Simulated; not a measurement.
```xyz
5
Lattice="-1.958 1.958 4.887 1.958 -1.958 4.887 1.958 1.958 -4.887" Properties=species:S:1:pos:R:3 pbc="T T T" subject="A hypothetical structure for YFeCuSi2" method="DFT, PBEsol, plane-wave PAW, files of the set soft_1, scalar-relativistic, ferromagnetic start, cell and ions relaxed at zero pressure; PAW set soft_1 (and 1 further level or step)" program="unnamed code" settings_of_one_run="cutoff 420 eV, 10×10×10 k-mesh, Fermi-Dirac occupations, smearing width 0.05 eV, collinear spin, PAW set soft 1, starting moments 0 0.6 3 0 0 μB" cost="2 runs, 2.1 min in all on 4 threads of Arm Neoverse V2, shared host (the runs of this entry)" notes="The run is spin-polarised, with a total moment of 1.50 μB a cell (absolute 1.73). Bands cross the Fermi level, so it is a metal or semimetal at this level." space_group_relaxed="I-4m2" conventional_cell="a = 3.916, b = 3.916, c = 9.774 Å; α = 90.0°, β = 90.0°, γ = 90.0°" volume_per_atom="14.99 Å³ (guess 14.99)" total_moment="1.50 μB in the cell of 5 atoms"
Y     0.000    0.000    0.000
Cu    1.958    0.000    2.443
Fe    0.000    1.958    2.443
Si    0.000    0.000    3.682
Si    0.000    0.000    6.092
```

[Logs are printed without paths, hosts, clocks, repeated set-up lines and the standing remarks that a program may print on its own settings, such as how far it seeks lower states.]

[Hosts, paths, dates, database ids (printed as entryN), source tags and the programs' standing remarks are cut or masked in the printed files.]
